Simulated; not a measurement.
# The 1T-TaS2 bilayer (AA) between two gates, part 3 of 3

How does the 1T-TaS2 bilayer (AA) take up charge from its gate?

Plane-wave DFT, PBEsol-D3(BJ), built-in PAW (the session's first sound run).

So far. Step 6 (Gated layer, added electrons 3×10¹³ per cm²): Against the uncharged case this takes +1.09 V.

## (7) Gated layer, added electrons -3×10¹³ per cm²

The input, input.yaml:

```yaml
crystal:
  lattice:
    - [3.2878812659, 0.0, 0.0]
    - [-1.643940633, 2.8473887009, 0.0]
    - [0.0, 0.0, 48.6981650541]
  atoms:
    - { symbol: S, position: [0.6666666667, 0.3333333333, 0.4106930924] }
    - { symbol: Ta, position: [0.0, 0.0, 0.4425566026] }
    - { symbol: S, position: [0.3333333333, 0.6666666667, 0.4742000702] }
    - { symbol: S, position: [0.6666666667, 0.3333333333, 0.5257999298] }
    - { symbol: Ta, position: [0.0, 0.0, 0.5574433974] }
    - { symbol: S, position: [0.3333333333, 0.6666666667, 0.5893069076] }
  periodic: [true, true, false]
  symmetry: { detect: true }
total_charge: 0.028086
kpoints:
  mp_grid: { grid: [48, 48, 1] }
  band_path:
    path: [[0, 0, 0], [0.5, 0, 0], [0.33333333, 0.33333333, 0], [0, 0, 0]]
    npoints: 16
hamiltonian:
  xc: pbesol
  dispersion: d3bj
scf:
  occupations: { method: fermi_dirac, width: 0.02585 }
  convergence: { dr2_threshold: 1.0e-10 }
output:
  forces: true
  eigenvalues: true
  write_potential: true
  write_density: true
  volumetric_format: npy
external_charges:
  - { charge: 0, barrier: 10, axis: 3, height: 32.198, sigma: 0.25 }
  - { charge: -0.014043, axis: 3, height: 33.698, sigma: 0.5 }
  - { charge: 0, barrier: 10, axis: 3, height: 16.5, sigma: 0.25 }
  - { charge: -0.014043, axis: 3, height: 15.0, sigma: 0.5 }
```

Launch:

```console
> dft run input.yaml --threads 4 --pin off --max-ram 12288MiB --backend cpu --events-out ev --progress --plain --runs-dir out
```

Numbers of over 12 decimals in the logs are rounded to 6 here.

Output:

```text
[...]
Crystal: 6 atoms, lattice volume = 455.906 Å³
Basis set: ecut = 420 eV, 9067 PW (Γ), exchange–correlation on 48×48×720 points (8 copies of the dense FFT grid, shifted against one another)
Bands: 31, of which v1, the nominal top of the filled ones, is band 25 counted from 1 (24 counted from 0)
Symmetry: 6 space group operations
k-points: 217 of 2304 (time reversal used)
[...]
--- Band table (eV; the first three rows and the last of 217) ---
  k-point 0: bands = [... 21 lower, -6.8464, -6.6744, -6.6744, -6.1137, -6.0228, -6.0228, -5.9912, -5.9912, ... 2 higher]
  k-point 1: bands = [... 21 lower, -6.8932, -6.7650, -6.7222, -6.1003, -5.9934, -5.9782, -5.9453, -5.9383, ... 2 higher]
  k-point 2: bands = [... 21 lower, -7.0082, -6.9777, -6.8382, -6.0999, -5.9417, -5.8615, -5.8327, -5.8153, ... 2 higher]
  k-point 216: bands = [... 21 lower, -9.7532, -9.7532, -9.4794, -4.8150, -4.8150, -4.5594, -4.5178, -4.2506, ... 2 higher]
[key lines of the parts left out:]
SCF converged after 12 iterations
Free energy (F): -23160.804410 eV
Fermi energy:    -6.233268 eV
```

Wall time 2.4 min (4 threads of Arm Neoverse V1, shared host); peak memory 2.3 GiB.

The electronic bands at the labelled points (eV, zero at the Fermi level):

| point | band 21 | band 22 | band 23 | band 24 | band 25 | band 26 | band 27 | band 28 |
| --- | --- | --- | --- | --- | --- | --- | --- | --- |
| Γ | -0.61 | -0.61 | -0.44 | -0.44 | 0.12 | 0.21 | 0.21 | 0.24 |
| halfway | -2.47 | -1.95 | -1.79 | -1.75 | -0.65 | -0.41 | 1.47 | 1.77 |
| M | -3.27 | -2.36 | -1.96 | -1.64 | -1.35 | -1.02 | 2.86 | 2.87 |
| halfway | -3.70 | -3.34 | -3.02 | -2.68 | -0.10 | 0.35 | 2.32 | 2.51 |
| K | -3.71 | -3.52 | -3.52 | -3.25 | 1.42 | 1.42 | 1.67 | 1.72 |
| halfway | -3.15 | -3.15 | -2.17 | -1.91 | 0.18 | 0.41 | 0.79 | 1.12 |
| Γ | -0.61 | -0.61 | -0.44 | -0.44 | 0.12 | 0.21 | 0.21 | 0.24 |

Against the uncharged case this takes -1.10 V.

## (8) Gated layer, added electrons 10×10¹³ per cm²

input.yaml, the sections that differ from step 7:

```yaml
total_charge: -0.093618
output:
  forces: true
  eigenvalues: true
  dos: { projected: true, e_range: [-3, 3], de: 0.01 }
  write_potential: true
  write_density: true
  volumetric_format: npy
  elf: true
external_charges:
  - { charge: 0, barrier: 10, axis: 3, height: 32.198, sigma: 0.25 }
  - { charge: 0.046809, axis: 3, height: 33.698, sigma: 0.5 }
  - { charge: 0, barrier: 10, axis: 3, height: 16.5, sigma: 0.25 }
  - { charge: 0.046809, axis: 3, height: 15.0, sigma: 0.5 }
# crystal, kpoints, hamiltonian, scf: as in step 7
```

Output:

```text
[...]
Crystal: 6 atoms, lattice volume = 455.906 Å³
Basis set: ecut = 420 eV, 9067 PW (Γ), exchange–correlation on 48×48×720 points (8 copies of the dense FFT grid, shifted against one another)
Bands: 32, of which v1, the nominal top of the filled ones, is band 25 counted from 1 (24 counted from 0)
Symmetry: 6 space group operations
k-points: 217 of 2304 (time reversal used)
[...]
--- Band table (eV; the first three rows and the last of 217) ---
  k-point 0: bands = [... 21 lower, -2.1870, -2.0160, -2.0160, -1.5104, -1.3305, -1.3305, -1.2982, -1.2982, ... 3 higher]
  k-point 1: bands = [... 21 lower, -2.2321, -2.1053, -2.0620, -1.4938, -1.3021, -1.2869, -1.2577, -1.2478, ... 3 higher]
  k-point 2: bands = [... 21 lower, -2.3444, -2.3156, -2.1749, -1.4828, -1.2523, -1.1726, -1.1594, -1.1283, ... 3 higher]
  k-point 216: bands = [... 21 lower, -5.1372, -5.1372, -4.8255, -0.1538, -0.1538, 0.1345, 0.1767, 0.4011, ... 3 higher]
[key lines of the parts left out:]
SCF converged after 12 iterations
Free energy (F): -23161.286511 eV
Fermi energy:    -1.538446 eV
```

Run time: 2.5 min. Hardware: 4 threads; peak memory 2.4 GiB.

Running mean over a fixed 2.6 Å (it still follows the layers) of the planar mean; beyond a gate it holds the 10 eV model barrier. Electron's electrostatic potential energy less the Fermi level against z:

z (Å), electron's electrostatic potential energy less the Fermi level (eV) and a bar from the least value:
```
        4       11.5 ##############################
        6       11.5 ##############################
        8       11.5 ##############################
       10       11.5 ##############################
       12       11.5 ##############################
       14       11.6 ##############################
       16        9.4 ###########################
       18        3.7 ###################
       20       -5.2 #######
       22      -10.8 
       24       -2.1 ############
       26       -8.4 ###
       28      -10.1 #
       30        1.3 ################
       32        7.3 ########################
       34       11.7 ##############################
       36       11.5 ##############################
       38       11.5 ##############################
       40       11.5 ##############################
       42       11.5 ##############################
       44       11.5 ##############################
```

Against the uncharged case this takes +3.60 V.

## (9) Gated layer, added electrons -10×10¹³ per cm²

input.yaml, as its differences from that of step 8:

```diff
@@ -14,3 +14,3 @@
   symmetry: { detect: true }
-total_charge: -0.093618
+total_charge: 0.093618
 kpoints:
@@ -36,4 +36,4 @@
   - { charge: 0, barrier: 10, axis: 3, height: 32.198, sigma: 0.25 }
-  - { charge: 0.046809, axis: 3, height: 33.698, sigma: 0.5 }
+  - { charge: -0.046809, axis: 3, height: 33.698, sigma: 0.5 }
   - { charge: 0, barrier: 10, axis: 3, height: 16.5, sigma: 0.25 }
-  - { charge: 0.046809, axis: 3, height: 15.0, sigma: 0.5 }
+  - { charge: -0.046809, axis: 3, height: 15.0, sigma: 0.5 }
```

Output:

```text
[...]
Crystal: 6 atoms, lattice volume = 455.906 Å³
Basis set: ecut = 420 eV, 9067 PW (Γ), exchange–correlation on 48×48×720 points (8 copies of the dense FFT grid, shifted against one another)
Bands: 31, of which v1, the nominal top of the filled ones, is band 25 counted from 1 (24 counted from 0)
Symmetry: 6 space group operations
k-points: 217 of 2304 (time reversal used)
[...]
--- Band table (eV; the first three rows and the last of 217) ---
  k-point 0: bands = [... 21 lower, -9.4091, -9.2366, -9.2366, -8.6489, -8.6022, -8.6022, -8.5710, -8.5710, ... 2 higher]
  k-point 1: bands = [... 21 lower, -9.4567, -9.3278, -9.2854, -8.6387, -8.5723, -8.5571, -8.5207, -8.5167, ... 2 higher]
  k-point 2: bands = [... 21 lower, -9.5731, -9.5417, -9.4030, -8.6449, -8.5195, -8.4391, -8.3998, -8.3918, ... 2 higher]
  k-point 216: bands = [... 21 lower, -12.2748, -12.2748, -12.0373, -7.3787, -7.3787, -7.1397, -7.0983, -6.8094, ... 2 higher]
[key lines of the parts left out:]
SCF converged after 11 iterations
Free energy (F): -23160.322271 eV
Fermi energy:    -8.818438 eV
```

It took 2.6 min on 4 threads; peak memory 2.3 GiB; 10 min of CPU time.

Against the uncharged case this takes -3.68 V.

## (10) The series together

This step: plane-wave DFT, PBEsol-D3(BJ), built-in PAW; charging by gates.

The potential behind each gate is read from every run and counted from the uncharged case.

Voltage on the gate against the layer's Fermi level, from the uncharged case, mean of the two gates. Gate voltage against added electrons:

| added electrons (10¹³ per cm²) | gate voltage (V) |
| --- | --- |
| -10.00 | -3.68 |
| -3.00 | -1.10 |
| -1.00 | -0.365 |
| 0.00 | 0 |
| 1.00 | 0.364 |
| 3.00 | 1.09 |
| 10.00 | 3.60 |

Charge step over voltage step between neighbouring densities. Total capacitance against added electrons:

| added electrons (10¹³ per cm²) | total capacitance (µF/cm²) |
| --- | --- |
| -6.50 | 4.34 |
| -2.00 | 4.37 |
| -0.50 | 4.39 |
| 0.50 | 4.40 |
| 2.00 | 4.42 |
| 6.50 | 4.47 |

By hand: 10¹³ electrons per cm² are 0.001 e/Å², which by Gauss's law end a field of 0.181 V/Å. At 10×10¹³ holes per cm², shared by two gates, the field towards a gate is 0.905 V/Å, which over the 5 Å from the outer atoms would drop 4.52 V; the run needs 3.68 V.

## (11) The same run with other settings

This step: plane-wave DFT, PBEsol-D3(BJ), built-in PAW.

A run with a changed input: it repeats the earlier run at 1 × 10¹³ added electrons per cm² with kpoints.mp_grid.grid from [48, 48, 1] to [38, 38, 1].

input.yaml, the sections that differ from step 9:

```yaml
total_charge: -0.009362
kpoints:
  mp_grid: { grid: [38, 38, 1] }
  band_path:
    path: [[0, 0, 0], [0.5, 0, 0], [0.33333333, 0.33333333, 0], [0, 0, 0]]
    npoints: 16
output:
  forces: true
  eigenvalues: true
  write_potential: true
  write_density: true
  volumetric_format: npy
external_charges:
  - { charge: 0, barrier: 10, axis: 3, height: 32.198, sigma: 0.25 }
  - { charge: 0.004681, axis: 3, height: 33.698, sigma: 0.5 }
  - { charge: 0, barrier: 10, axis: 3, height: 16.5, sigma: 0.25 }
  - { charge: 0.004681, axis: 3, height: 15.0, sigma: 0.5 }
# crystal, hamiltonian, scf: as in step 9
```

Output:

```text
[...]
Crystal: 6 atoms, lattice volume = 455.906 Å³
Basis set: ecut = 420 eV, 9067 PW (Γ), exchange–correlation on 48×48×720 points (8 copies of the dense FFT grid, shifted against one another)
Bands: 32, of which v1, the nominal top of the filled ones, is band 25 counted from 1 (24 counted from 0)
Symmetry: 6 space group operations
k-points: 140 of 1444 (time reversal used)
[...]
SCF iter   1: F=—  HF=-23161.977025 eV  |F-HF|=—  |Δ(HF+E_count)|=         —  Δρ=2.31e-2  dr2=2.96e0  ethr=3.10e-3  ⟨swp⟩=17.5  Hψ=40649  notcnv=0
[...]
SCF iter  11: F=-23161.009533 eV  HF=-23161.009533 eV  |F-HF|=1.73e-9  |Δ(HF+E_count)|=   9.44e-9  Δρ=1.15e-7  dr2=5.37e-11  ethr=1.00e-12  ⟨swp⟩=23.9  Hψ=54222  notcnv=0
SCF 1 converged in 11 iterations: F = -23161.009533 eV  dr2 = 5.37e-11
[...]
SCF converged after 11 iterations
Free energy (F): -23161.009533 eV
[...]
Internal energy: -23161.002881 eV  (E = F + TS)
E sigma→0 (E₀):  -23161.006207 eV
Entropy (-TS):   -0.006653 eV (-1.109 meV/atom)
Fermi energy:    -4.768507 eV
[...]
--- Forces (eV/Å), atoms and charges each counted from 1 ---
  atom   1  S      0.00000000     0.00000000     0.00221679
  atom   2  Ta    -0.00000000     0.00000000     0.00326206
  atom   3  S      0.00000000    -0.00000000     0.00012172
  atom   4  S     -0.00000000     0.00000000    -0.00012177
  atom   5  Ta     0.00000000     0.00000000    -0.00326218
  atom   6  S      0.00000000     0.00000000    -0.00221854
  external charge   1     0.00000000     0.00000000     0.00385687
  external charge   2     0.00000000     0.00000000    -0.00021167
  external charge   3     0.00000000     0.00000000    -0.00385494
  external charge   4     0.00000000     0.00000000     0.00021167
  max |Σ_I F_I| component, the external charges' with the atoms': 1.51e-8 eV/Å
--- Band table (eV; the first three rows and the last of 140) ---
  k-point 0: bands = [... 21 lower, -5.3976, -5.2258, -5.2258, -4.6805, -4.5633, -4.5633, -4.5315, -4.5315, ... 3 higher]
  k-point 1: bands = [... 21 lower, -5.4689, -5.3634, -5.2986, -4.6625, -4.5203, -4.4941, -4.4632, -4.4519, ... 3 higher]
  k-point 2: bands = [... 21 lower, -5.6656, -5.6322, -5.4621, -4.6680, -4.4660, -4.3252, -4.3143, -4.2802, ... 3 higher]
  k-point 139: bands = [... 21 lower, -8.3528, -8.2745, -8.0236, -3.5002, -3.2832, -3.1549, -3.0006, -2.8128, ... 3 higher]
```

Run time: 96 s. Hardware: 4 threads; peak memory 1.8 GiB.

| quantity | this run | earlier run | difference |
| --- | --- | --- | --- |
| potential beyond the upper barrier and gate, less the barrier, from the Fermi level (eV) | 4.768 | 4.772 | -0.0031 |

Nothing in the table moves by 0.01 in its unit.

The change did no harm here.

## (12) A changed input: magnetization = {"spin_polarized": true}

This step: plane-wave DFT, PBEsol-D3(BJ), built-in PAW, but for the change named below.

Another changed input: it repeats the earlier run at 1 × 10¹³ added electrons per cm² with magnetization to spin_polarized: true.

input.yaml, the sections that differ from step 11:

```yaml
crystal:
  lattice:
    - [3.2878812659, 0.0, 0.0]
    - [-1.643940633, 2.8473887009, 0.0]
    - [0.0, 0.0, 48.6981650541]
  atoms:
    - { symbol: S, position: [0.6666666667, 0.3333333333, 0.4106930924], spin: 3.0 }
    - { symbol: Ta, position: [0.0, 0.0, 0.4425566026], spin: 1.0 }
    - { symbol: S, position: [0.3333333333, 0.6666666667, 0.4742000702], spin: 3.0 }
    - { symbol: S, position: [0.6666666667, 0.3333333333, 0.5257999298], spin: 2.0 }
    - { symbol: Ta, position: [0.0, 0.0, 0.5574433974], spin: 1.0 }
    - { symbol: S, position: [0.3333333333, 0.6666666667, 0.5893069076], spin: 3.0 }
  periodic: [true, true, false]
  symmetry: { detect: true }
kpoints:
  mp_grid: { grid: [48, 48, 1] }
  band_path:
    path: [[0, 0, 0], [0.5, 0, 0], [0.33333333, 0.33333333, 0], [0, 0, 0]]
    npoints: 16
magnetization:
  spin_polarized: true
# total_charge, hamiltonian, scf, output, external_charges: as in step 11
```

Output:

```text
Warning: where an SCF of this run starts from atoms to list the orders of its open shells, S (sites 0, 2, 5, from 0) starts with 2.00 μB on its 3p shell, in the place of the 3.00 μB that the deck gives it: its open shells can hold no more by Hund's first rule. To start from spheres of the given moment, type scf.initial_density.shell_occupations: []
[...]
Crystal: 6 atoms, lattice volume = 455.906 Å³
Basis set: ecut = 420 eV, 9067 PW (Γ), exchange–correlation on 48×48×720 points (8 copies of the dense FFT grid, shifted against one another)
Bands: 38, of which v1, the nominal top of the filled ones, is band 25 counted from 1 (24 counted from 0)
Symmetry: 6 space group operations
[...]
k-points: 217 of 2304 (time reversal used)
[...]
Starting moments: Σ|m| = 13 μB on 6 of 6 sites
[...]
SCF iter   1: F=—  HF=-23160.246905 eV  |F-HF|=—  |Δ(HF+E_count)|=         —  Δρ=3.03e-2 (↑2.67e-2 ↓3.03e-2)  dr2=2.55e0  dr2_m=3.03e0  M=0.821 μB ∫|m|=0.845 μB  β_m=0.30  ethr=3.10e-3  ⟨swp⟩=24.7  Hψ=165574  notcnv=0
[...]
SCF iter  11: F=-23161.009469 eV  HF=-23161.009469 eV  |F-HF|=8.29e-10  |Δ(HF+E_count)|=  1.89e-10  Δρ=4.18e-8 (↑3.93e-8 ↓4.18e-8)  dr2=5.80e-12  dr2_m=4.88e-12  M=0.000 μB ∫|m|=0.000 μB  ethr=1.00e-12  ⟨swp⟩=24.9  Hψ=173205  notcnv=0
SCF 1 converged in 11 iterations: F = -23161.009469 eV  dr2 = 5.80e-12
[...]
SCF converged after 11 iterations
Magnetization: 0.0000 μB (25.0047 up, 25.0047 down)
Absolute magnetization: 0.0000 μB (∫|ρ↑−ρ↓|, with the PAW one-centre terms)
[...]
Per-site moments (μB) at R_I (Å): [(-2.021375305109427e-7, 1.011352), (1.6952965412695396e-7, 1.008561), (-1.246696265801043e-7, 1.008561), (-1.2512985515210466e-7, 1.008561), (1.7203914142976832e-7, 1.008561), (-2.0244078243370166e-7, 1.011352)]
Free energy (F): -23161.009469 eV
[...]
Internal energy: -23161.002781 eV  (E = F + TS)
E sigma→0 (E₀):  -23161.006125 eV
Entropy (-TS):   -0.006688 eV (-1.115 meV/atom)
Fermi energy:    -4.771623 eV
[...]
--- Forces (eV/Å), atoms and charges each counted from 1 ---
  atom   1  S     -0.00000000     0.00000000     0.00236668
  atom   2  Ta    -0.00000000    -0.00000000     0.00223058
  atom   3  S      0.00000000     0.00000000     0.00018029
  atom   4  S     -0.00000000     0.00000000    -0.00018038
  atom   5  Ta     0.00000000     0.00000000    -0.00223063
  atom   6  S     -0.00000000    -0.00000000    -0.00236847
  external charge   1     0.00000000     0.00000000     0.00385124
  external charge   2     0.00000000     0.00000000    -0.00021167
  external charge   3     0.00000000     0.00000000    -0.00384931
  external charge   4     0.00000000     0.00000000     0.00021167
  max |Σ_I F_I| component, the external charges' with the atoms': 1.42e-8 eV/Å
--- Band table (eV; the first three rows and the last of 434) ---
  k-point 0 ↑: bands = [... 21 lower, -5.3969, -5.2251, -5.2251, -4.6805, -4.5634, -4.5634, -4.5315, -4.5315, ... 9 higher]
  k-point 1 ↑: bands = [... 21 lower, -5.4431, -5.3153, -5.2724, -4.6659, -4.5343, -4.5191, -4.4876, -4.4794, ... 9 higher]
  k-point 2 ↑: bands = [... 21 lower, -5.5573, -5.5274, -5.3875, -4.6619, -4.4832, -4.4031, -4.3795, -4.3575, ... 9 higher]
  k-point 216 ↓: bands = [... 21 lower, -8.3228, -8.3228, -8.0320, -3.3648, -3.3648, -3.0995, -3.0577, -2.8034, ... 9 higher]
```

Run time: 6.2 min. Hardware: 4 threads; peak memory 4.4 GiB; 24 min of CPU time.

This step gave:

```
energy at zero smearing                                                             : -23161.0061 eV
potential beyond the upper barrier and gate, less the barrier, from the Fermi level : 4.772 eV
```

Deep bands are left out, so band numbers here count from the lowest band kept and differ from the log's. Electronic bands along the path, in eV, zero at the Fermi level; # counts the bands kept:

| point | up #13 | up #14 | up #15 | up #16 | down #13 | down #14 | down #15 | down #16 |
| --- | --- | --- | --- | --- | --- | --- | --- | --- |
| Γ | 0.09 | 0.21 | 0.21 | 0.24 | 0.09 | 0.21 | 0.21 | 0.24 |
| halfway | -0.66 | -0.42 | 1.45 | 1.76 | -0.66 | -0.42 | 1.45 | 1.76 |
| M | -1.36 | -1.03 | 2.86 | 2.87 | -1.36 | -1.03 | 2.86 | 2.87 |
| halfway | -0.11 | 0.34 | 2.32 | 2.51 | -0.11 | 0.34 | 2.32 | 2.51 |
| K | 1.41 | 1.41 | 1.67 | 1.71 | 1.41 | 1.41 | 1.67 | 1.71 |
| halfway | 0.17 | 0.39 | 0.78 | 1.11 | 0.17 | 0.39 | 0.78 | 1.11 |
| Γ | 0.09 | 0.21 | 0.21 | 0.24 | 0.09 | 0.21 | 0.21 | 0.24 |

| quantity | this run | earlier run | difference |
| --- | --- | --- | --- |
| potential beyond the upper barrier and gate, less the barrier, from the Fermi level (eV) | 4.772 | 4.772 | 0 |

Nothing in the table moves by 0.01 in its unit.

## (13) What came out

```
gap with uncharged gates                      : none
gate voltage at 10×10¹³ holes per cm²         : -3.68 V
gate voltage at 10×10¹³ electrons per cm²     : +3.60 V
total capacitance near 6.5×10¹³ holes per cm² : 4.34 µF/cm²
```

**Reading.** Putting 10×10¹³ holes per cm² on the layer takes -3.68 V on the gates; how far the Fermi level moves against the bands is taken for single layers without spin and with an even electron count alone. Plates 5 Å apart on both sides would give 3.54 µF/cm² in vacuum; the computed total runs from 4.3 to 4.47 µF/cm². A value over that of the plates means that the screening charge has its centre outside the outer atoms; a low density of states works the other way. Few carriers sample few k-points, so the slopes at the lowest densities depend on the mesh and on the temperature. The gates are charged sheets behind model barriers, not atoms. The first relaxation ran with spin and lost its moment, and the later runs have none; other magnetic states were not tried. Spin-orbit coupling is left out, which matters for the bands of elements this heavy. With this functional, D3(BJ) tends to leave the relaxed cell short of measured lattice constants, by some per cent.

[Logs are printed without paths, hosts, clocks, repeated set-up lines and the standing remarks that a program may print on its own settings, such as how far it seeks lower states.]

[Hosts, paths, dates, database ids (printed as entryN), source tags and the programs' standing remarks are cut or masked in the printed files.]

[Maps of the electrostatic potential energy from the program leave out the sawtooth potential of an applied field or a dipole correction, so their vacuum need not be flat; planar profiles and work functions include it.]
